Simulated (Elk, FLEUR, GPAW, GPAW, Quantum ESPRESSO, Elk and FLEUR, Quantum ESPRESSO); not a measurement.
# Cross-check of the magnetic orders of MnS

Wanted: the spread between GPAW, Quantum ESPRESSO, Elk and FLEUR for the moments and order energies of MnS.

Program: GPAW, Quantum ESPRESSO, Elk and FLEUR. Level of theory: PBE with U = 4 eV on Mn, collinear spins, no spin–orbit coupling, Fermi–Dirac smearing of 0.05 eV. Results are calculated unless marked as measured.

The database entry behind the starting cell differs from later determinations by our own check (an axis about 0.2 % short against later determinations), so it need not match the best structure at ambient conditions.

### Step 1. Starting point

It takes space group Fm-3m (No. 225, cubic). Conventional cell: a = 5.209 Å, b = 5.209 Å, c = 5.209 Å, α = 90.00°, β = 90.00°, γ = 90.00°. Mn has 6 S at 2.60 Å nearest. S has 6 Mn at 2.60 Å nearest. Farther neighbours and most contacts between anions are not listed.

Structure file:

```
CELL_PARAMETERS angstrom
0.00000 2.60450 2.60450
2.60450 0.00000 2.60450
2.60450 2.60450 0.00000
ATOMIC_POSITIONS crystal
Mn 0.00000 0.00000 0.00000
S 0.50000 0.50000 0.50000
```

### Step 2. Parallel start in GPAW

Plane waves with the program's own PAW setups, which fix its choice of frozen core and projectors.

order1.py

```python
import json
import numpy as np
from ase import Atoms
from ase.parallel import paropen, parprint
from gpaw import GPAW

atoms = Atoms(['Mn', 'S'],
    cell=[[0.0, 2.6045, 2.6045],
         [2.6045, 0.0, 2.6045],
         [2.6045, 2.6045, 0.0]],
    scaled_positions=[[0.0, 0.0, 0.0],
         [0.5, 0.5, 0.5]],
    pbc=True,
    magmoms=[4.5, 0.0])
atoms.calc = GPAW(mode={'name': 'pw', 'ecut': 550},
    xc='PBE',
    kpts={'size': (8, 8, 8), 'gamma': True},
    occupations={'name': 'fermi-dirac', 'width': 0.05},
    convergence={'density': 1e-05, 'energy': 1e-05},
    maxiter=200,
    setups={'Mn': ':d,4.0'},
    symmetry={'tolerance': 1e-4},
    txt='order1.txt')
e = atoms.get_potential_energy(force_consistent=True)
res = {'free_energy': e, 'energy_sigma0': atoms.get_potential_energy(), 'fermi_energy': atoms.calc.get_fermi_level()}
res['moments'] = atoms.get_magnetic_moments().tolist()
res['total'] = atoms.get_magnetic_moment()
parprint('site moments (muB):', np.round(res['moments'], 3))
parprint(f"total moment: {res['total']:.3f} muB")
parprint(f'free energy: {e:.6f} eV')
atoms.calc.write('order1.gpw')
n = atoms.calc.get_pseudo_density()
up, down = (atoms.calc.get_pseudo_density(spin=i) for i in (0, 1))
np.savez('grids.npz', density=n, spin=up - down)
with paropen('results.json', 'w') as f:
    json.dump(res, f)
```

On the command line:

```console
OMP_NUM_THREADS=1 mpirun -n 4 gpaw python order1.py > order1.log
```

Numbers of over 12 decimals in the logs are rounded to 6 here.

Log:

```text
site moments (muB): [4.506 0.086]
total moment: 5.000 muB
free energy: -14.257819 eV

--- order1.txt ---
Input parameters:
  mode=PW(ecut=550),
  convergence={'density': 1e-05, 'energy': 1e-05},
  kpts=MonkhorstPack(size=(8, 8, 8), gamma=True),
  maxiter=200,
  occupations=Occupations(name='fermi-dirac', width=0.05),
  setups={'Mn': ':d,4.0'},
  symmetry=Symmetry(tolerance=0.0001),
  xc=XC(name='PBE')

Diagonalizing LCAO Hamiltonian
Converting LCAO to pw mode

               S

       Mn

Atoms  # Å, Bohr magnetons
|   | symbol |        x |        y |        z |    initial magnetic moments |
|---|--------|----------|----------|----------|-----------------------------|
| 0 |     Mn | 0.000000 | 0.000000 | 0.000000 | ( 0.0000,  0.0000,  4.5000) |
| 1 |      S | 2.604500 | 2.604500 | 2.604500 | ( 0.0000,  0.0000,  0.0000) |

Number of symmetries: 48

BZ-sampling:
  Number of BZ points: 512
  Number of IBZ points: 29

  Monkhorst-Pack size: [8, 8, 8]
  Monkhorst-Pack shift: [0.0625, 0.0625, 0.0625]

Plane wave coefficients: 1056
Cutoff: 550.0 eV

Spin-components: 2 (collinear spins)
Bands:           17
Projectors:      11
Spin-degeneracy: 1
Datatype:        complex128

Parallelization:
  kpt:    4
  domain: 1
  band:   1

Density:
  Valence electrons: 21.0
  Components: 2
  Grid points: [20 20 20]
  Charge: 0.0  # |e|

Potential:
  Grid points: [20 20 20]

[... setups left out ...]
Reference energy: -42371.707970  # eV

convergence criteria:
- Maximum integral of absolute [dens]ity change: 1e-05 electrons / valence electron
- Maximum [total energy] change in last 3 cyles: 1e-05 eV / valence electron
[...]
|iter:  10|  -14.257813c| -7.73c| -5.03c|  +5.0000|

Converged in 10 steps
Energy contributions relative to reference atoms: (reference = -42371.707970)

Energy contributions:
  Kinetic:          28.393891
  Coulomb:         -23.493401
  Zero:              0.134480
  External:          0.000000
  Xc:              -19.292776
  Entropy:          -0.000014
  Spinorbit:         0.000000
  ----------------------------
  Free energy:     -14.257819
  Extrapolated:    -14.257813

dipole moment: (-11.385485, -11.385485, -11.385485)  # |e|*Ang

Total magnetic moment: (0.000000, 0.000000, 4.999960)

Local magnetic moments
|        x |        y |        z |
|----------|----------|----------|
| 0.000000 | 0.000000 | 4.506495 |  # Mn   0
| 0.000000 | 0.000000 | 0.086271 |  # S    1

Fermi level: 7.185
Eigenvalues  # (at kpt = [0.000, 0.000, 0.000])
| band index |      eig [eV] | occ [0-1] |      eig [eV] | occ [0-1] |
|------------|---------------|-----------|---------------|-----------|
|          0 |       -74.694 |     1.000 |       -69.625 |     1.000 |
|        ... |               |           |               |           |
|          3 |       -43.509 |     1.000 |       -38.551 |     1.000 |
|          4 |        -7.356 |     1.000 |        -7.087 |     1.000 |
|          5 |         1.748 |     1.000 |         5.540 |     1.000 |
|          6 |         1.748 |     1.000 |         5.540 |     1.000 |
[...]
|         13 |         8.817 |     0.000 |         9.921 |     0.000 |
|         14 |        15.350 |     0.000 |        17.538 |     0.000 |
|         15 |        15.350 |     0.000 |        17.538 |     0.000 |
|         16 |        15.350 |     0.000 |        17.538 |     0.000 |

Gap: 0.663 eV
Transition (v -> c):
  (s=0, k=28, n=12, [0.50, 0.50, 0.50]) -> (s=1, k=24, n=8, [0.50, 0.50, 0.00])
Direct/indirect transitions are different
Direct gap: 2.860 eV
Transition at: (s=0->1, k=9, n=12, [0.38, 0.25, 0.25])
```

Hardware: 4 MPI ranks of Intel Xeon 6975P-C (Granite Rapids), shared host.

Spin moment in the augmentation sphere by atom:

```tsv
atom	spin moment in the augmentation sphere (μB)
Mn1	4.51
S2	0.09
```

The run ends ferromagnetic, with a net moment of 5.00 μB a cell.

### Step 3. Parallel start in Quantum ESPRESSO

Plane waves with published pseudopotentials, named in the input.

pw.in

```
&CONTROL
  calculation = 'scf'
  prefix = 'pwscf'
  outdir = './tmp'
  pseudo_dir = './pseudo'
  disk_io = 'nowf'
/
&SYSTEM
  ibrav = 0
  celldm(1) = 8
  nat = 2
  ntyp = 2
  ecutwfc = 40
  ecutrho = 280
  nbnd = 19
  occupations = 'smearing'
  smearing = 'fd'
  degauss = 0.00367493
  nspin = 2
  starting_magnetization(1) = 0.3
  starting_magnetization(2) = 0
/
&ELECTRONS
  conv_thr = 4d-09
  electron_maxstep = 150
  mixing_beta = 0.3
/
ATOMIC_SPECIES
Mn     54.9380 mn_pbe_v1.5.uspp.F.UPF
S      32.0600 s_pbe_v1.4.uspp.F.UPF
CELL_PARAMETERS alat
   0.0000000000000    0.6152239614485    0.6152239614485
   0.6152239614485    0.0000000000000    0.6152239614485
   0.6152239614485    0.6152239614485    0.0000000000000
ATOMIC_POSITIONS crystal
Mn      0.0000000000    0.0000000000    0.0000000000
S       0.5000000000    0.5000000000    0.5000000000
K_POINTS automatic
8 8 8 0 0 0
HUBBARD {ortho-atomic}
U Mn-3d 4.0000
```

On the command line:

```console
OMP_NUM_THREADS=1 mpirun -n 4 pw.x -nk 4 -in pw.in > pw.out
```

Log:

```text
Program PWSCF v.7.5 starts
     [... lines left out ...]
     number of atoms/cell      =            2
     [... lines left out ...]
     number of electrons       =        21.00
     number of Kohn-Sham states=           19
     kinetic-energy cutoff     =      40.0000  Ry
     charge density cutoff     =     280.0000  Ry
     scf convergence threshold =      4.0E-09
     [... lines left out ...]
     48 Sym. Ops., with inversion, found
     [... lines left out ...]
     number of k points=    29  Fermi-Dirac smearing, width (Ry)=  0.0037
     [... lines left out ...]
     iteration # 10     ecut=    40.00 Ry     beta= 0.30
     [... lines left out ...]
     Magnetic moment per site  (integrated on atomic sphere of radius R)
     atom   1 (R=0.254)  charge= 13.1411  magn=  4.5074
     atom   2 (R=0.254)  charge=  4.7245  magn=  0.1147
     [... lines left out ...]
     Tr[ns(  1)] (up, down, total) =   4.97214  0.26130  5.23344
     [... lines left out ...]
     the Fermi energy is    10.6083 ev
!    total energy              =    -235.32592877 Ry
     estimated scf accuracy    <          3.1E-09 Ry
     smearing contrib. (-TS)   =      -0.00000015 Ry
     [... lines left out ...]
     total magnetization       =     5.00 Bohr mag/cell
     absolute magnetization    =     5.00 Bohr mag/cell
     convergence has been achieved in  10 iterations
   JOB DONE.
```

Run time: 4.8 s. Hardware: 4 MPI ranks; peak memory 0.36 GiB.

Spin moment in the atom's sphere by atom:

```tsv
atom	spin moment in the atom's sphere (μB)
Mn1	4.51
S2	0.11
```

The run ends ferromagnetic, with a net moment of 5 μB a cell, as in GPAW.

### Step 4. Elk (all-electron APW+lo)

An all-electron run has no pseudopotential and relaxes the core; its errors come from the basis and the angular cutoffs instead.

elk.in

```
tasks
  0
  33
  73

xctype
  20

rgkmax
  7.0

nempty
  12

swidth
  0.001837

reducebf
  0.6

epsengy
  1e-05

maxscl
  100

lmaxi
  3

lmaxo
  10

lmaxapw
  10

spinpol
  .true.

sppath
  './'

avec
  0.00000000000 4.92179169159 4.92179169159
  4.92179169159 0.00000000000 4.92179169159
  4.92179169159 4.92179169159 0.00000000000

atoms
  2
  'Mn.in'
  1
  0.0000000000 0.0000000000 0.0000000000   0.000000 0.000000 -0.450000
  'S.in'
  1
  0.5000000000 0.5000000000 0.5000000000   0.000000 0.000000 0.000000

ngridk
  8 8 8

dft+u
  1 1
  1 2 0.146997 0.000000

plot3d
  0 0 0
  1 0 0
  0 1 0
  0 0 1
  19 19 19
```

On the command line:

```console
OMP_NUM_THREADS=4 elk
```

Log:

```text
┌─────────────────────────┐
│ Elk code version 11.2.3 │
└─────────────────────────┘

All units are atomic (Hartree, Bohr, etc.)

┌─────────────────────────────────────────────────┐
│ Ground-state run starting from atomic densities │
└─────────────────────────────────────────────────┘

Lattice vectors :
   0.000000000       4.921791692       4.921791692
   4.921791692       0.000000000       4.921791692
   4.921791692       4.921791692       0.000000000

Species : 1 (Mn)
 muffin-tin radius :    2.400000000
 atomic positions (lattice), magnetic fields (Cartesian) :
  1 :   0.00000000  0.00000000  0.00000000    0.00000000  0.00000000 -0.45000000

Species : 2 (S)
 muffin-tin radius :    2.200000000
 atomic positions (lattice), magnetic fields (Cartesian) :
  1 :   0.50000000  0.50000000  0.50000000    0.00000000  0.00000000  0.00000000

Total number of atoms per unit cell :    2
Total muffin-tin volume :    102.5080739
 ratio of muffin-tin to unit cell volume :   0.4298910378

Spin treatment :
 spin-polarised
 global magnetic field (Cartesian) :    0.000000000       0.000000000       0.000000000
 collinear magnetisation in z-direction

Number of Bravais lattice symmetries :   48
Number of crystal symmetries         :   48
Crystal has inversion symmetry
Real symmetric eigensolver will be used

k-point grid :      8     8     8
k-point offset :    0.000000000       0.000000000       0.000000000
k-point set is reduced with full crystal symmetry group
Total number of k-points :       29

Muffin-tin radius times maximum |G+k| :    7.000000000
 using average radius
Maximum |G+k| for APW functions       :    3.043478261
Maximum (1/2)|G+k|²                   :    4.631379962
Maximum |G| for potential and density :    12.00000000
[...]
Energies :
 Fermi                       :     0.238943
 sum of occupied eigenvalues :     -897.79275777553
 electron kinetic            :      1573.9741504308
 core electron kinetic       :      1441.6767154660
 Coulomb                     :     -3054.0541357375
 Coulomb potential           :     -2370.5572770221
 nuclear-nuclear             :     -249.45437098887
 electron-nuclear            :     -3245.4551674486
 Hartree                     :      440.85540270006
 Madelung                    :     -1868.7754972264
 xc potential                :     -100.80783244026
 xc effective B-field        :    -0.401798
 external B-field            :      0.000000
 exchange                    :     -76.352806945634
 correlation                 :     -1.740679
 DFT+U                       :     0.329983
 electron entropic           :    -0.10493511081398E-05
 total energy                :     -1557.8434896797
 (external B-field energy excluded from total)

Density of states at Fermi energy :   0.4232818055E-01
 (states/Hartree/unit cell)

Estimated indirect band gap :   0.2116470296E-01
 from k-point 5 to k-point 21
Estimated direct band gap   :   0.9675940060E-01
 at k-point 11

Charges :
 core                        :    20.00000000
 valence                     :    21.00000000
 interstitial                :    2.924848003
 muffin-tins (core leakage)
  species : 1 (Mn)
   atom 1                    :    23.45012093     ( -0.2246773789E-06)
  species : 2 (S)
   atom 1                    :    14.62503107     (  0.7089259609E-04)
 total in muffin-tins        :    38.07515200
 total calculated charge     :    40.99993312
 total charge                :    41.00000000
 error                       :   0.6687597389E-04

Moments :
 interstitial                :   0.2817193142
 muffin-tins
  species : 1 (Mn)
   atom 1                    :    4.612643075
  species : 2 (S)
   atom 1                    :   0.1055589009
 total in muffin-tins        :    4.718201976
 total moment                :    4.999921290

┌──────────────────────────────┐
│ Self-consistent loop stopped │
└──────────────────────────────┘

Wrote STATE.OUT
```

Hardware: 4 threads of Arm Neoverse V1, shared host.

Spin moment in the muffin-tin sphere by atom:

```tsv
atom	spin moment in the muffin-tin sphere (μB)
Mn1	4.61
S2	0.11
```

The run ends ferromagnetic, with a net moment of 5.00 μB a cell, as in GPAW.

[end of part 1 of 2]

[Logs and program files are shortened in this print: banners, set-up blocks, solver, clock and traceback lines can be left out without a mark of their own.]

[Logs are printed without paths, hosts, clocks, repeated set-up lines and the standing remarks that a program may print on its own settings, such as how far it seeks lower states.]

[Hosts, paths, dates, database ids (printed as entryN), source tags and the programs' standing remarks are cut or masked in the printed files.]

[Where a cell is said to come from a database of computed structures, the database is the Materials Project.]
